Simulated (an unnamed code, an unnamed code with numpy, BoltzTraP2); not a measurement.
# MgGeSe2 (invented, alpha-NaFeO2 type): band edges, effective masses and transport, part 2 of 2

Aim: where do the bands of MgGeSe2 (invented, alpha-NaFeO2 type) have their extrema, how heavy are electrons and holes, and what Seebeck coefficient follows?

unnamed code; DFT PBEsol, scalar-relativistic, plane waves, PAW.

So far. Step 5 (Bands over the whole zone): The path shows an indirect gap of 0.72 eV (valence top at T, conduction bottom at L). The least direct gap is 0.95 eV. Step 8 (Curvature at the band edges): The refined gap is 0.721 eV, 114 meV under the value on the ground-state mesh, which misses an extremum.

### Step 9. Boltzmann transport at constant relaxation time

The bands are interpolated by star functions and summed on a fine mesh. With rigid bands and one relaxation time τ, the Seebeck coefficient is free of τ and the conductivities scale with it.

This step: DFT PBEsol, scalar-relativistic, plane waves, PAW (unnamed code with numpy post-processing).

Numbers from this step:

```
hole density-of-states mass at 300 K     : 1.39 m_e, all valleys
electron density-of-states mass at 300 K : 0.691 m_e, all valleys; rough where light
gap used                                 : 0.7213 eV
```

Rigid bands, constant relaxation time; rows that the mesh does not resolve are left out; y agrees with x. Transport, by row, the first 40 of 48 rows:

| T (K) | doping (cm^-3, + holes) | mu - E_VBM (eV) | S x (uV/K) | S z (uV/K) | sigma/tau x (1/(Ω m s)) | sigma/tau z (1/(Ω m s)) | kappa_e/tau x (W/(m K s)) | kappa_e/tau z (W/(m K s)) | S² sigma/tau x (W/(m K² s)) | S² sigma/tau z (W/(m K² s)) | R_H, B along z (cm³/C) | Lorenz number (1e-8 V²/K²) | conductivity mass (m_e) | minority/majority carriers | mean S with tau ~ 1/DOS (uV/K) |
| --- | --- | --- | --- | --- | --- | --- | --- | --- | --- | --- | --- | --- | --- | --- | --- |
| 300 | -1.00e21 | 1.033 | -46.4 | -43.6 | 8.89e19 | 1.13e20 | 6.63e14 | 8.24e14 | 1.92e11 | 2.14e11 | -0.00506 | 2.47 | 0.291 | 1.80e-19 | -11.9 |
| 300 | -3.00e20 | 0.8863 | -75.5 | -79.5 | 2.89e19 | 3.62e19 | 1.99e14 | 2.45e14 | 1.65e11 | 2.29e11 | -0.0159 | 2.28 | 0.27 | 1.80e-16 | -43.8 |
| 300 | -1.00e20 | 0.8098 | -127.1 | -137.8 | 1.03e19 | 1.20e19 | 6.90e13 | 8.00e13 | 1.66e11 | 2.27e11 | -0.0451 | 2.23 | 0.259 | 1.00e-14 | -68.4 |
| 300 | -3.00e19 | 0.7551 | -195.4 | -209.9 | 3.26e18 | 3.51e18 | 2.24e13 | 2.53e13 | 1.24e11 | 1.55e11 | -0.142 | 2.33 | 0.253 | 2.80e-13 | -114.2 |
| 300 | -1.00e19 | 0.7173 | -273.3 | -287.6 | 1.11e18 | 1.16e18 | 7.59e12 | 8.57e12 | 8.29e10 | 9.59e10 | -0.412 | 2.34 | 0.25 | 3.60e-12 | -191.2 |
| 300 | -3.00e18 | 0.6824 | -370.4 | -384.2 | 3.35e17 | 3.47e17 | 2.27e12 | 2.57e12 | 4.60e10 | 5.12e10 | -1.35 | 2.33 | 0.249 | 4.70e-11 | -289 |
| 300 | -1.00e18 | 0.6529 | -463.1 | -476.7 | 1.12e17 | 1.15e17 | 7.57e11 | 8.56e11 | 2.40e10 | 2.62e10 | -4.05 | 2.33 | 0.249 | 4.40e-10 | -382 |
| 300 | -1.00e17 | 0.5928 | -660.6 | -674.2 | 1.12e16 | 1.15e16 | 7.57e10 | 8.56e10 | 4.89e9 | 5.24e9 | -40.4 | 2.33 | 0.249 | 4.50e-8 | -579.7 |
| 300 | 1.00e17 | 0.1555 | 714.9 | 667.4 | 2.84e15 | 6.88e15 | 1.56e10 | 2.84e10 | 1.45e9 | 3.06e9 | 66.4 | 1.58 | 0.673 | 4.50e-8 | 675.2 |
| 300 | 1.00e18 | 0.0956 | 516.4 | 469 | 2.85e16 | 6.87e16 | 1.57e11 | 2.85e11 | 7.60e9 | 1.51e10 | 6.64 | 1.59 | 0.673 | 4.40e-10 | 476.7 |
| 300 | 3.00e18 | 0.0665 | 421.6 | 374.4 | 8.61e16 | 2.05e17 | 4.75e11 | 8.60e11 | 1.53e10 | 2.88e10 | 2.21 | 1.6 | 0.672 | 4.80e-11 | 382 |
| 300 | 1.00e19 | 0.0328 | 317.3 | 270.9 | 2.94e17 | 6.78e17 | 1.64e12 | 2.93e12 | 2.96e10 | 4.97e10 | 0.658 | 1.63 | 0.668 | 3.90e-12 | 278.3 |
| 300 | 3.00e19 | -0.0033 | 221.9 | 177.8 | 9.36e17 | 1.97e18 | 5.39e12 | 9.23e12 | 4.61e10 | 6.24e10 | 0.216 | 1.73 | 0.659 | 3.20e-13 | 184 |
| 300 | 1.00e20 | -0.0642 | 122.4 | 86 | 3.68e18 | 5.91e18 | 2.32e13 | 3.38e13 | 5.51e10 | 4.37e10 | 0.0621 | 2.02 | 0.637 | 9.20e-15 | 87.3 |
| 300 | 3.00e20 | -0.1756 | 60.1 | 36.7 | 1.33e19 | 1.37e19 | 9.48e13 | 9.58e13 | 4.80e10 | 1.84e10 | 0.0191 | 2.36 | 0.629 | 4.10e-17 | 27.9 |
| 300 | 1.00e21 | -0.3646 | 62.2 | 51 | 4.96e19 | 3.25e19 | 4.04e14 | 2.72e14 | 1.92e11 | 8.45e10 | 0.00399 | 2.74 | 0.642 | 8.30e-21 | -20.2 |
| 600 | -1.00e21 | 1.019 | -91.4 | -86.3 | 8.90e19 | 1.11e20 | 1.30e15 | 1.56e15 | 7.44e11 | 8.25e11 | -0.00503 | 2.41 | 0.293 | 2.30e-10 | -34 |
| 600 | -3.00e20 | 0.8665 | -142.5 | -144.6 | 2.83e19 | 3.53e19 | 3.91e14 | 4.64e14 | 5.74e11 | 7.39e11 | -0.0161 | 2.26 | 0.276 | 1.40e-8 | -82 |
| 600 | -1.00e20 | 0.7747 | -212.5 | -220.1 | 9.83e18 | 1.19e19 | 1.31e14 | 1.52e14 | 4.44e11 | 5.75e11 | -0.0467 | 2.18 | 0.268 | 2.60e-7 | -137 |
| 600 | -3.00e19 | 0.6977 | -303.2 | -313.8 | 3.02e18 | 3.55e18 | 3.99e13 | 4.59e13 | 2.78e11 | 3.49e11 | -0.152 | 2.18 | 0.264 | 3.80e-6 | -217 |
| 600 | -1.00e19 | 0.6362 | -393.2 | -404.7 | 1.02e18 | 1.18e18 | 1.34e13 | 1.54e13 | 1.57e11 | 1.93e11 | -0.452 | 2.19 | 0.263 | 3.70e-5 | -303.6 |
| 600 | -3.00e18 | 0.5723 | -494.8 | -506.7 | 3.06e17 | 3.54e17 | 4.12e12 | 4.74e12 | 7.49e10 | 9.09e10 | -1.5 | 2.24 | 0.263 | 4.30e-4 | -404.1 |
| 600 | -1.00e18 | 0.5151 | -586.7 | -597.9 | 1.02e17 | 1.19e17 | 1.59e12 | 1.90e12 | 3.53e10 | 4.24e10 | -4.47 | 2.61 | 0.262 | 0.0039 | -495.3 |
| 600 | -1.00e17 | 0.4092 | -639.6 | -611 | 1.44e16 | 1.71e16 | 1.84e12 | 2.68e12 | 5.87e9 | 6.38e9 | -28.4 | 23.2 | - | 0.23 | -534.1 |
| 600 | 1.00e17 | 0.3334 | 112.6 | 199.4 | 7.76e15 | 1.11e16 | 3.16e12 | 3.90e12 | 98400000 | 4.43e8 | -5.91 | 63.9 | - | 0.23 | 191 |
| 600 | 1.00e18 | 0.2274 | 572.8 | 524.1 | 3.67e16 | 5.91e16 | 1.12e12 | 1.25e12 | 1.20e10 | 1.62e10 | 5.88 | 4.39 | 0.64 | 0.0039 | 520.1 |
| 600 | 3.00e18 | 0.1702 | 494.3 | 441 | 1.09e17 | 1.75e17 | 1.62e12 | 1.85e12 | 2.66e10 | 3.41e10 | 2.04 | 2.16 | 0.645 | 4.30e-4 | 437.3 |
| 600 | 1.00e19 | 0.1058 | 392.5 | 339 | 3.66e17 | 5.79e17 | 4.82e12 | 5.49e12 | 5.64e10 | 6.65e10 | 0.614 | 1.92 | 0.645 | 3.70e-5 | 334.9 |
| 600 | 3.00e19 | 0.0426 | 298.6 | 246.1 | 1.12e18 | 1.70e18 | 1.49e13 | 1.67e13 | 1.00e11 | 1.03e11 | 0.202 | 1.96 | 0.642 | 3.60e-6 | 240.5 |
| 600 | 1.00e20 | -0.0424 | 199.1 | 150 | 4.02e18 | 5.25e18 | 5.68e13 | 5.93e13 | 1.59e11 | 1.18e11 | 0.0586 | 2.17 | 0.636 | 2.10e-7 | 138.8 |
| 600 | 3.00e20 | -0.1601 | 128.5 | 87.6 | 1.35e19 | 1.30e19 | 2.20e14 | 1.96e14 | 2.22e11 | 9.99e10 | 0.0177 | 2.65 | 0.635 | 7.20e-9 | 56.3 |
| 600 | 1.00e21 | -0.3391 | 107.7 | 92.2 | 4.96e19 | 3.33e19 | 7.88e14 | 5.92e14 | 5.76e11 | 2.83e11 | 0.00358 | 2.73 | 0.638 | 6.70e-11 | 1.3 |
| 900 | -1.00e21 | 0.9956 | -130.7 | -124.5 | 8.79e19 | 1.07e20 | 1.81e15 | 2.14e15 | 1.50e12 | 1.66e12 | -0.00496 | 2.26 | 0.298 | 3.70e-7 | -57.6 |
| 900 | -3.00e20 | 0.8314 | -198.5 | -196.9 | 2.76e19 | 3.41e19 | 5.71e14 | 6.60e14 | 1.09e12 | 1.32e12 | -0.0162 | 2.24 | 0.284 | 1.00e-5 | -118.8 |
| 900 | -1.00e20 | 0.7201 | -277.5 | -279.4 | 9.44e18 | 1.15e19 | 1.94e14 | 2.21e14 | 7.27e11 | 8.99e11 | -0.0479 | 2.22 | 0.278 | 1.30e-4 | -190.2 |
| 900 | -3.00e19 | 0.6166 | -373.4 | -377.1 | 2.87e18 | 3.48e18 | 6.14e13 | 6.96e13 | 4.01e11 | 4.94e11 | -0.157 | 2.32 | 0.275 | 0.0016 | -281.3 |
| 900 | -1.00e19 | 0.5294 | -457.7 | -462.1 | 9.80e17 | 1.18e18 | 2.90e13 | 3.27e13 | 2.05e11 | 2.52e11 | -0.458 | 3.21 | 0.273 | 0.015 | -362.5 |
| 900 | -3.00e18 | 0.4445 | -491.1 | -497.1 | 3.49e17 | 4.21e17 | 3.28e13 | 3.69e13 | 8.42e10 | 1.04e11 | -1.2 | 10.2 | - | 0.13 | -386 |
| 900 | -1.00e18 | 0.3955 | -403.4 | -413.3 | 2.11e17 | 2.54e17 | 4.70e13 | 5.26e13 | 3.43e10 | 4.35e10 | -1.63 | 24.1 | - | 0.46 | -285.5 |
| 900 | -1.00e17 | 0.368 | -280 | -294.9 | 1.73e17 | 2.09e17 | 5.57e13 | 6.21e13 | 1.35e10 | 1.82e10 | -1.53 | 34.8 | - | 0.92 | -161.7 |

Mean of the diagonal. The Seebeck coefficient by p-type doping:

| p-type doping (cm^-3) | 300 K (μV/K) | 600 K (μV/K) | 900 K (μV/K) |
| --- | --- | --- | --- |
| 1.0e17 | 699 | 142 | -249 |
| 1.0e18 | 501 | 557 | -66.8 |
| 3.0e18 | 406 | 476 | 239 |
| 1.0e19 | 302 | 375 | 398 |
| 3.0e19 | 207 | 281 | 343 |
| 1.0e20 | 110 | 183 | 251 |
| 3.0e20 | 52.3 | 115 | 181 |
| 1.0e21 | 58.4 | 103 | 139 |

The density of states has structure finer than the step of the table below, so its rows give means over 0.2 eV, whole bins alone (the curve runs from -1.5 to 2.22 eV). Peaks (eV: height): -0.58: 1.55, 1.58: 2.60.

Table of density of states by energy, zero at the valence-band maximum; means over each step:

| energy (eV) | density of states (states/eV/cell) |
| --- | --- |
| -1.4 | 1.92 |
| -1.2 | 1.11 |
| -1.0 | 1.18 |
| -0.8 | 1.28 |
| -0.6 | 1.43 |
| -0.4 | 0.845 |
| -0.2 | 0.203 |
| 0.0 | 0.0633 |
| 0.2 | 0 |
| 0.4 | 0 |
| 0.6 | 0 |
| 0.8 | 0.141 |
| 1.0 | 0.486 |
| 1.2 | 1.04 |
| 1.4 | 1.75 |
| 1.6 | 2.46 |
| 1.8 | 2.12 |
| 2.0 | 1.82 |

The hot, lightly doped rows show conduction by both carriers. Its onset is set by the gap, which a semilocal level does not get right.

Settings: bands on 18×18×18 points, 3245 star functions (5 a point), sums on 120×120×120; no shift of the gap.

The thermal density-of-states mass of electrons, 0.69 mₑ, differs from 0.60 mₑ from the curvature and the valley count: further valleys within a few kT add their states.

### Step 10. The same bands in BoltzTraP2

A public code on the same bands checks the own sums.

This step: DFT PBEsol, scalar-relativistic, plane waves, PAW; rigid bands, constant relaxation time (BoltzTraP2 26.3.1).

The run is started by

```sh
btp2 -vv -n 2 interpolate -m 3 -e -0.1 -E 0.1 boltztrap.boltztrap
btp2 -vv -n 2 integrate interpolation.bt2 200:900:200
```

It took 6 s on 2 threads of Arm Neoverse V2, shared host; peak memory 0.97 GiB.

Resolved: 1.6 or more steps of the interpolation mesh to the thermal or Fermi wavevector, and some 400 points in the thermal shell; interpolated between the rows of .condtens and .halltens to the stated doping; y agrees with x. Transport, by row, the first 40 of 48 rows:

| T (K) | doping (cm^-3, + holes) | mu - E_VBM (eV) | S x (uV/K) | S z (uV/K) | sigma/tau x (1/(Ω m s)) | sigma/tau z (1/(Ω m s)) | kappa_e/tau x (W/(m K s)) | kappa_e/tau z (W/(m K s)) | R_H xyz, B along z (cm³/C) | resolved by the mesh |
| --- | --- | --- | --- | --- | --- | --- | --- | --- | --- | --- |
| 200 | -1.00e21 | 1.036 | -28.2 | -29.3 | 9.09e19 | 1.14e20 | 4.52e14 | 5.42e14 | -0.0048 | no |
| 200 | -3.00e20 | 0.889 | -38.1 | -55.4 | 3.08e19 | 3.65e19 | 1.32e14 | 1.66e14 | -0.0149 | no |
| 200 | -1.00e20 | 0.8164 | -105.7 | -97.9 | 9.44e18 | 1.20e19 | 5.03e13 | 5.46e13 | -0.0509 | no |
| 200 | -3.00e19 | 0.7667 | -119.4 | -153.5 | 3.47e18 | 3.44e18 | 1.68e13 | 1.74e13 | -0.131 | no |
| 200 | -1.00e19 | 0.735 | -206.2 | -217.5 | 1.24e18 | 1.14e18 | 4.29e12 | 5.72e12 | -0.35 | no |
| 200 | -1.00e18 | 0.6875 | -419.9 | -394.4 | 1.08e17 | 1.13e17 | 3.29e11 | 5.72e11 | -4.26 | no |
| 200 | 1.00e18 | 0.0577 | 475.8 | 434.6 | 2.53e16 | 7.14e16 | 9.04e10 | 2.06e11 | 6.55 | no |
| 200 | 1.00e19 | 0.0145 | 276.2 | 237.5 | 2.65e17 | 7.03e17 | 9.69e11 | 2.13e12 | 0.651 | no |
| 200 | 3.00e19 | -0.0129 | 180 | 146 | 8.70e17 | 2.05e18 | 3.35e12 | 6.84e12 | 0.214 | no |
| 200 | 1.00e20 | -0.0672 | 96.3 | 60.3 | 3.52e18 | 6.19e18 | 1.58e13 | 2.55e13 | 0.0635 | no |
| 200 | 3.00e20 | -0.1782 | 47.3 | 28 | 1.41e19 | 1.35e19 | 5.64e13 | 6.81e13 | 0.0194 | no |
| 200 | 1.00e21 | -0.3713 | 59.5 | 37.8 | 4.74e19 | 3.18e19 | 2.61e14 | 1.75e14 | 0.00432 | yes |
| 400 | -1.00e21 | 1.029 | -60.4 | -57.9 | 9.03e19 | 1.12e20 | 8.70e14 | 1.08e15 | -0.00494 | no |
| 400 | -3.00e20 | 0.8813 | -95.2 | -103.4 | 2.89e19 | 3.59e19 | 2.63e14 | 3.16e14 | -0.0158 | no |
| 400 | -1.00e20 | 0.8002 | -162.2 | -168.6 | 1.00e19 | 1.19e19 | 8.75e13 | 1.04e14 | -0.0464 | no |
| 400 | -3.00e19 | 0.7388 | -236.6 | -252.2 | 3.15e18 | 3.53e18 | 2.89e13 | 3.21e13 | -0.147 | no |
| 400 | -1.00e19 | 0.6939 | -321.1 | -337.5 | 1.07e18 | 1.17e18 | 9.60e12 | 1.09e13 | -0.428 | no |
| 400 | -1.00e18 | 0.6109 | -516 | -530.5 | 1.08e17 | 1.17e17 | 9.41e11 | 1.10e12 | -4.26 | no |
| 400 | 1.00e18 | 0.137 | 542.4 | 496.8 | 3.21e16 | 6.44e16 | 2.41e11 | 3.58e11 | 6.45 | yes |
| 400 | 1.00e19 | 0.0544 | 343.9 | 298.8 | 3.27e17 | 6.38e17 | 2.49e12 | 3.65e12 | 0.641 | yes |
| 400 | 3.00e19 | 0.0093 | 249.3 | 205.3 | 1.02e18 | 1.87e18 | 7.95e12 | 1.13e13 | 0.212 | yes |
| 400 | 1.00e20 | -0.0591 | 149.4 | 109.1 | 3.82e18 | 5.72e18 | 3.18e13 | 4.09e13 | 0.0613 | yes |
| 400 | 3.00e20 | -0.1722 | 81.6 | 52 | 1.33e19 | 1.35e19 | 1.30e14 | 1.26e14 | 0.0189 | yes |
| 400 | 1.00e21 | -0.3568 | 79.6 | 65.1 | 4.93e19 | 3.27e19 | 5.46e14 | 3.78e14 | 0.00389 | yes |
| 600 | -1.00e21 | 1.019 | -91 | -86.3 | 8.93e19 | 1.10e20 | 1.30e15 | 1.56e15 | -0.005 | yes |
| 600 | -3.00e20 | 0.8664 | -141.9 | -144.7 | 2.83e19 | 3.52e19 | 3.92e14 | 4.62e14 | -0.0161 | no |
| 600 | -1.00e20 | 0.7745 | -213.2 | -220.1 | 9.80e18 | 1.18e19 | 1.30e14 | 1.52e14 | -0.0469 | no |
| 600 | -3.00e19 | 0.6975 | -303.3 | -313.6 | 3.01e18 | 3.54e18 | 4.00e13 | 4.58e13 | -0.153 | no |
| 600 | -1.00e19 | 0.6359 | -393.1 | -404.5 | 1.01e18 | 1.18e18 | 1.35e13 | 1.54e13 | -0.454 | no |
| 600 | -1.00e18 | 0.5148 | -586.6 | -597.5 | 1.02e17 | 1.18e17 | 1.58e12 | 1.90e12 | -4.49 | no |
| 600 | 1.00e18 | 0.2275 | 571.5 | 524.8 | 3.70e16 | 5.90e16 | 1.11e12 | 1.24e12 | 5.86 | yes |
| 600 | 1.00e19 | 0.1058 | 391.4 | 339.8 | 3.69e17 | 5.78e17 | 4.85e12 | 5.44e12 | 0.612 | yes |
| 600 | 3.00e19 | 0.0426 | 297.6 | 246.7 | 1.13e18 | 1.70e18 | 1.50e13 | 1.65e13 | 0.202 | yes |
| 600 | 1.00e20 | -0.0423 | 198.4 | 150 | 4.03e18 | 5.26e18 | 5.70e13 | 5.91e13 | 0.0587 | yes |
| 600 | 3.00e20 | -0.16 | 128.5 | 87.7 | 1.35e19 | 1.30e19 | 2.20e14 | 1.96e14 | 0.0178 | yes |
| 600 | 1.00e21 | -0.339 | 107.7 | 92.2 | 4.95e19 | 3.32e19 | 7.90e14 | 5.92e14 | 0.00358 | yes |
| 800 | -1.00e21 | 1.004 | -118.4 | -112.6 | 8.85e19 | 1.08e20 | 1.67e15 | 1.97e15 | -0.00498 | yes |
| 800 | -3.00e20 | 0.8446 | -181.1 | -180.8 | 2.78e19 | 3.45e19 | 5.16e14 | 6.00e14 | -0.0162 | no |
| 800 | -1.00e20 | 0.7401 | -257.9 | -261.4 | 9.54e18 | 1.16e19 | 1.73e14 | 1.99e14 | -0.0477 | yes |
| 800 | -3.00e19 | 0.6456 | -353 | -358.7 | 2.91e18 | 3.50e18 | 5.30e13 | 6.04e13 | -0.157 | yes |

Where its mesh resolves the carriers it lies within 1 µV/K of the own sums, in the mean over directions.

### Step 11. Outcome

| Property | Result |
| --- | --- |
| gap | 0.721 eV, indirect |
| valence-band maximum | T |
| conduction-band minimum | L |
| electron masses (mₑ) | 0.149, 0.245, 0.661 |
| electron valleys | 3 |
| hole masses along [100], from the top branch down (mₑ) |  |
| hole masses along [001], from the top branch down (mₑ) | 0.284 |
| Seebeck coefficient at 300 K, n-type 1e19 cm⁻³ (x, y, z) | -273, -273, -288 µV/K |
| Seebeck coefficient at 300 K, p-type 1e19 cm⁻³ (x, y, z) | 317, 317, 271 µV/K |

What this shows: MgGeSe2 (invented, alpha-NaFeO2 type) has an indirect gap of 0.72 eV at this level, from T to L, with conductivity masses of 0.24 mₑ (from the curvature) for electrons and 0.67 mₑ (thermal average) for holes. The conduction valley is strongly anisotropic: its heaviest mass is 4.4 times its lightest. A second conduction valley lies only 0.062 eV higher, within a few kT at 300 K, so it holds a share of the electrons that grows with its mass, and the mass of the lowest valley alone does not describe them. At 1e20 cm⁻³ and 300 K the power factor over τ is larger for electrons, by a factor of 3.6; equal relaxation times are assumed, which favours heavy bands. At low doping and high temperature, carriers excited across this gap cut the Seebeck coefficient and raise the Lorenz number. BoltzTraP2 and the finer own interpolation differ by 0 µV/K in the median over 7 shared points, 1 at most. Between 1e17 and 1e18 cm⁻³ the Seebeck coefficient of holes falls by 198 µV/K, the (k/e) ln 10 = 198 µV/K a decade of a non-degenerate gas. At 300 K and 1e18 cm⁻³ the electrons give a Lorenz number of 2.33e-8 V²/K², against 1.86e-8 for one parabolic band: non-parabolic or further bands raise it, and so does an edge that the interpolation resolves poorly, so the value is rough. Semilocal functionals usually give gaps that are too small, and light masses that are too light along with them. Spin–orbit coupling is left out, which can shift and split bands of the heavier elements. The structure was built on a prototype and is not known to exist; its stability against other structures was not tested.

[Launcher and loader lines and one remark on files are left out of these logs.]

[Logs are printed without paths, hosts, clocks, repeated set-up lines and the standing remarks that a program may print on its own settings, such as how far it seeks lower states.]

[Hosts, paths, dates, database ids (printed as entryN), source tags and the programs' standing remarks are cut or masked in the printed files.]
